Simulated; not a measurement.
An input for the program (TeMoS (1T monolayer (Janus))):

```yaml
crystal:
  lattice:
    - [3.3210968775, 0.0, 0.0]
    - [-1.6605484387, 2.8761542643, 0.0]
    - [0.0, 0.0, 30.2]
  atoms:
    - { symbol: Mo, position: [0.0, 0.0, 0.5091389458] }
    - { symbol: S, position: [0.3333333333, 0.6666666667, 0.557704859] }
    - { symbol: Te, position: [0.6666666667, 0.3333333333, 0.442295141] }
  periodic: [true, true, false]
kpoints:
  mp_grid: { grid: [6, 6, 1] }
hamiltonian:
  xc: pbe
  pseudopotentials: { kind: paw, paw: { folder: soft_1 } }
scf:
  occupations: { method: fixed }
gw:
  n_empty_bands: 91
  ecut_chi: 27.0
  qp_bands: [v2, c2]
  qp_kpoints: band_edges
  screening: { model: contour_deformation }
```

```sh
dft run input.yaml --threads 4 --pin off --max-ram 17510MiB --backend cpu --events-out ev --progress --plain --runs-dir out
```

How long will it take on 4 threads of Arm Neoverse V1, shared host, and how much memory?

It took 24 s; on shared hardware allow 12 s to 48 s. Peak host memory was 0.92 GiB. The sizes that set the cost: 5741 plane waves a state, 7 irreducible k points, 109 bands summed, 115 plane waves in the screening and 11 SCF cycles.

The screening grows as filled bands × empty bands × pairs of k points, times the square of the screening basis for the matrix.

[Paths, hosts, dates, memory and timing lines, banners, echoed tables and standing remarks are left out of the program output.]

[Logs are printed without paths, hosts, clocks, repeated set-up lines and the standing remarks that a program may print on its own settings, such as how far it seeks lower states.]

[Runs of the session that timed out or met a known fault of the program may be left out.]

[Cells called generated may have been cut or substituted from an entry of the Crystallography Open Database or the Materials Project.]

[Hosts, paths, dates, database ids (printed as entryN), source tags and the programs' standing remarks are cut or masked in the printed files.]
